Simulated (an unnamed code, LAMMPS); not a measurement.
## Atom list for Liquid propylene carbonate at 300 K (117 atoms)

This is the geometry as built. Method: Kohn-Sham DFT, PBE+D4, PAW (set soft_2), plane waves (unnamed code); cutoff 420 eV, Γ point, gaussian smearing of 0.025 eV; density 1.20 g/cm³.

Cell vectors (Å):

```
10.830 0.000 0.000
0.000 10.830 0.000
0.000 0.000 10.830
```

Positions (Å):

```
1 C 0.005 2.945 4.853
2 C 10.470 1.610 5.431
3 C 9.777 0.802 4.373
4 O 0.101 0.469 3.621
5 C 1.052 0.159 4.563
6 O 1.896 10.151 4.284
7 O 0.878 0.891 5.713
8 H 0.792 2.776 4.079
9 H 0.506 3.530 5.611
10 H 10.066 3.548 4.495
11 H 9.791 1.696 6.329
12 H 9.401 10.729 4.818
13 H 9.010 1.420 3.890
14 C 6.194 8.782 10.474
15 C 7.620 9.242 10.193
16 C 8.449 8.043 9.886
17 O 9.442 8.546 8.964
18 C 8.886 9.704 8.446
19 O 9.475 10.358 7.581
20 O 7.668 9.984 8.959
21 H 5.597 9.709 10.474
22 H 6.036 8.185 0.513
23 H 5.900 8.132 9.697
24 H 7.968 9.834 0.282
25 H 8.912 7.564 10.757
26 H 7.808 7.238 9.399
27 C 4.675 10.679 7.322
28 C 4.454 9.523 6.284
29 C 5.122 9.791 5.021
30 O 5.033 8.541 4.360
31 C 5.198 7.678 5.392
32 O 5.259 6.426 5.238
33 O 5.058 8.309 6.602
34 H 4.301 10.356 8.294
35 H 4.133 0.785 7.086
36 H 5.761 0.017 7.357
37 H 3.483 9.293 6.050
38 H 4.586 10.560 4.420
39 H 6.147 9.991 5.168
40 C 1.499 5.917 0.885
41 C 1.923 6.971 1.882
42 C 3.020 7.913 1.521
43 O 2.442 8.869 0.692
44 C 1.105 8.808 1.081
45 O 0.258 9.612 0.742
46 O 0.930 7.896 2.007
47 H 2.154 5.107 0.586
48 H 1.229 6.335 10.759
49 H 0.595 5.459 1.221
50 H 2.178 6.470 2.794
51 H 3.434 8.496 2.367
52 H 3.825 7.347 1.016
53 C 9.150 6.855 5.171
54 C 8.972 7.752 4.004
55 C 8.128 7.117 2.989
56 O 8.026 8.229 2.152
57 C 7.858 9.256 2.967
58 O 7.444 10.343 2.670
59 O 8.200 8.888 4.232
60 H 8.199 6.435 5.488
61 H 9.499 7.438 6.069
62 H 9.884 6.072 4.953
63 H 9.873 8.004 3.514
64 H 8.645 6.320 2.460
65 H 7.132 6.889 3.394
66 C 1.660 1.835 0.883
67 C 0.608 1.844 10.604
68 C 10.123 1.490 0.274
69 O 9.325 2.643 0.112
70 C 10.084 3.633 10.364
71 O 9.622 4.793 10.298
72 O 0.530 3.239 10.242
73 H 2.557 2.135 0.394
74 H 1.861 0.832 1.269
75 H 1.397 2.591 1.678
76 H 0.932 1.307 9.729
77 H 9.675 0.543 10.680
78 H 10.145 1.295 1.329
79 C 5.234 1.852 2.592
80 C 4.687 3.227 2.437
81 C 5.731 4.243 2.913
82 O 5.798 5.243 1.836
83 C 4.971 4.777 0.859
84 O 4.785 5.368 10.655
85 O 4.521 3.498 1.041
86 H 4.620 1.032 2.269
87 H 5.608 1.644 3.631
88 H 6.080 1.770 1.973
89 H 3.762 3.422 2.962
90 H 5.485 4.641 3.865
91 H 6.701 3.775 3.055
92 C 6.457 2.512 9.401
93 C 5.960 3.410 8.269
94 C 6.722 4.579 7.881
95 O 7.561 4.158 6.870
96 C 6.880 3.139 6.262
97 O 7.200 2.661 5.166
98 O 5.847 2.741 7.048
99 H 5.656 1.853 9.717
100 H 6.786 3.047 10.246
101 H 7.300 1.977 9.024
102 H 4.863 3.704 8.367
103 H 6.003 5.338 7.509
104 H 7.374 4.991 8.611
105 C 1.649 7.656 7.914
106 C 2.569 6.539 7.559
107 C 2.129 5.303 8.067
108 O 2.674 4.313 7.159
109 C 2.744 4.983 5.971
110 O 2.796 4.416 4.901
111 O 2.624 6.346 6.167
112 H 2.008 8.591 7.516
113 H 1.526 7.662 9.000
114 H 0.690 7.455 7.500
115 H 3.625 6.758 7.871
116 H 2.480 5.189 9.085
117 H 1.059 5.209 8.037
```

Predict the forces and charges.

Columns: atom, q, fx, fy, fz (forces in eV/Å, q the Löwdin charge in e).

```
1 -0.48 2.694 -0.512 0.554
2 0.12 -1.918 1.388 1.144
3 -0.07 0.161 0.769 1.206
4 -0.30 0.321 -0.921 -0.799
5 0.70 0.710 -0.786 -1.001
6 -0.41 -0.128 1.077 1.057
7 -0.27 -0.347 -1.075 -1.048
8 0.18 -0.604 0.329 0.191
9 0.20 0.306 0.308 0.435
10 0.21 -1.816 0.730 -0.798
11 0.20 1.075 -0.242 -0.400
12 0.20 -0.712 -0.514 0.015
13 0.23 0.258 -0.422 -0.431
14 -0.47 0.217 1.971 -0.431
15 0.11 -1.258 -0.763 2.332
16 -0.05 0.136 -1.411 -0.105
17 -0.28 -0.855 0.766 -0.106
18 0.70 2.028 0.359 -2.002
19 -0.42 -1.253 -0.854 1.349
20 -0.27 0.757 0.239 0.282
21 0.19 -0.392 -0.442 0.220
22 0.22 0.292 -0.038 1.146
23 0.21 -0.685 -0.613 -1.441
24 0.18 -0.028 -0.303 -1.471
25 0.22 0.221 0.290 -0.148
26 0.17 0.728 0.761 0.100
27 -0.47 -0.224 -1.223 -0.532
28 0.09 1.285 3.516 1.438
29 -0.06 -1.419 2.362 -1.903
30 -0.26 0.580 -1.306 0.282
31 0.69 -0.962 -4.212 -0.472
32 -0.43 0.659 3.538 0.655
33 -0.27 1.260 -2.499 0.258
34 0.20 0.126 -0.093 0.282
35 0.22 0.239 -0.495 -0.369
36 0.20 -0.216 0.206 0.262
37 0.21 -3.097 -0.134 -0.170
38 0.21 0.515 -0.419 0.220
39 0.20 1.476 0.760 0.067
40 -0.50 0.146 0.086 -0.723
41 0.09 2.172 -1.802 -0.288
42 -0.07 3.344 -1.103 0.274
43 -0.29 -2.170 0.224 -0.919
44 0.70 -0.243 3.258 -0.907
45 -0.40 0.537 -0.734 -0.159
46 -0.24 -3.232 0.229 1.173
47 0.20 0.749 -0.116 0.597
48 0.18 -0.251 0.645 -0.549
49 0.21 -0.863 -0.416 0.518
50 0.23 -0.144 -0.095 1.147
51 0.20 -0.059 -0.690 0.193
52 0.20 -0.006 0.522 -0.080
53 -0.46 0.519 0.921 1.958
54 0.10 0.024 -2.849 1.414
55 -0.06 0.436 -1.425 -0.274
56 -0.26 -1.035 0.704 -2.407
57 0.70 -0.666 1.409 0.432
58 -0.39 -0.072 0.355 -0.287
59 -0.29 -0.278 1.821 0.631
60 0.20 -0.259 -0.409 -0.060
61 0.19 0.077 -0.434 -0.608
62 0.20 -0.085 -0.037 0.026
63 0.20 1.580 0.579 -0.291
64 0.22 -0.271 -0.414 -0.216
65 0.19 0.091 -0.518 -0.150
66 -0.46 -0.302 0.008 -0.031
67 0.10 2.523 0.259 0.852
68 -0.06 -2.168 -2.061 0.483
69 -0.27 -0.416 0.816 -1.210
70 0.69 -1.763 2.340 2.012
71 -0.44 1.340 -2.357 -0.805
72 -0.27 -0.825 0.786 -1.187
73 0.21 1.165 0.548 -0.168
74 0.21 -0.367 0.002 0.252
75 0.17 0.158 -0.856 -0.543
76 0.23 0.175 -0.432 -0.504
77 0.20 0.216 1.124 -0.130
78 0.22 0.115 -0.213 0.867
79 -0.48 -0.064 -0.594 1.629
80 0.10 0.646 -0.408 0.790
81 -0.09 0.462 -0.543 -0.776
82 -0.28 -1.154 -0.909 0.608
83 0.70 0.880 -0.306 -1.242
84 -0.42 -0.260 0.526 -0.277
85 -0.28 0.004 1.495 0.247
86 0.20 -0.948 -0.367 -0.032
87 0.20 -0.435 0.292 -0.692
88 0.22 1.553 -0.025 -0.896
89 0.21 -0.628 -0.110 0.088
90 0.24 -0.543 1.061 0.734
91 0.21 0.463 -0.027 -0.427
92 -0.49 -0.899 0.109 -1.419
93 0.11 -3.581 -0.272 2.311
94 -0.07 -0.317 2.748 0.829
95 -0.27 0.515 -1.221 -2.202
96 0.69 1.045 -0.914 -1.953
97 -0.42 -0.717 0.671 1.980
98 -0.26 1.043 -1.336 -2.464
99 0.21 -0.093 -0.452 0.006
100 0.22 0.365 1.014 1.068
101 0.21 0.758 -0.855 -0.180
102 0.20 1.179 -0.090 0.943
103 0.19 0.475 0.127 -0.073
104 0.23 0.348 0.549 1.200
105 -0.45 0.466 0.018 0.416
106 0.12 1.995 3.128 0.072
107 -0.07 -0.388 -2.682 1.571
108 -0.29 0.148 0.401 -0.045
109 0.70 -0.350 -0.225 -0.839
110 -0.40 0.391 0.716 0.415
111 -0.28 -0.171 -1.373 -1.794
112 0.21 0.085 0.630 0.138
113 0.20 0.097 0.440 0.105
114 0.21 -1.106 -0.121 -0.474
115 0.17 -0.515 -0.034 0.046
116 0.22 0.174 -0.646 0.324
117 0.20 -0.941 -0.184 0.065
```

The force components of 1.1 eV/Å r.m.s. hold both thermal displacement and the mismatch between the potential that made the cell and DFT, above all in bond lengths inside molecules. The network of contacts between molecules at the start is that of the classical potential that made the cell, and needn't be the one that DFT or experiment would give. The density was typed from a rule of thumb and may lie off the real one at this temperature. Only the Γ point is sampled, in a cell whose shortest periodic width is 11 Å. The Löwdin charges lack the electrons that the projection spills, 0.041 e an atom on average.

The r.m.s. force component is 1.08 eV/Å; the longest force, 4.35 eV/Å, acts on C31.

Run time: 12 s on 4 threads of AMD EPYC 9R45 (Zen 5), shared host (unnamed code, SCF and DOS, PBE+D4, H6C4O3, 117 atoms, k-mesh 1×1×1, cutoff 420 eV).

[Logs are printed without paths, hosts, clocks, repeated set-up lines and the standing remarks that a program may print on its own settings, such as how far it seeks lower states.]

[Hosts, paths, dates, database ids (printed as entryN), source tags and the programs' standing remarks are cut or masked in the printed files.]
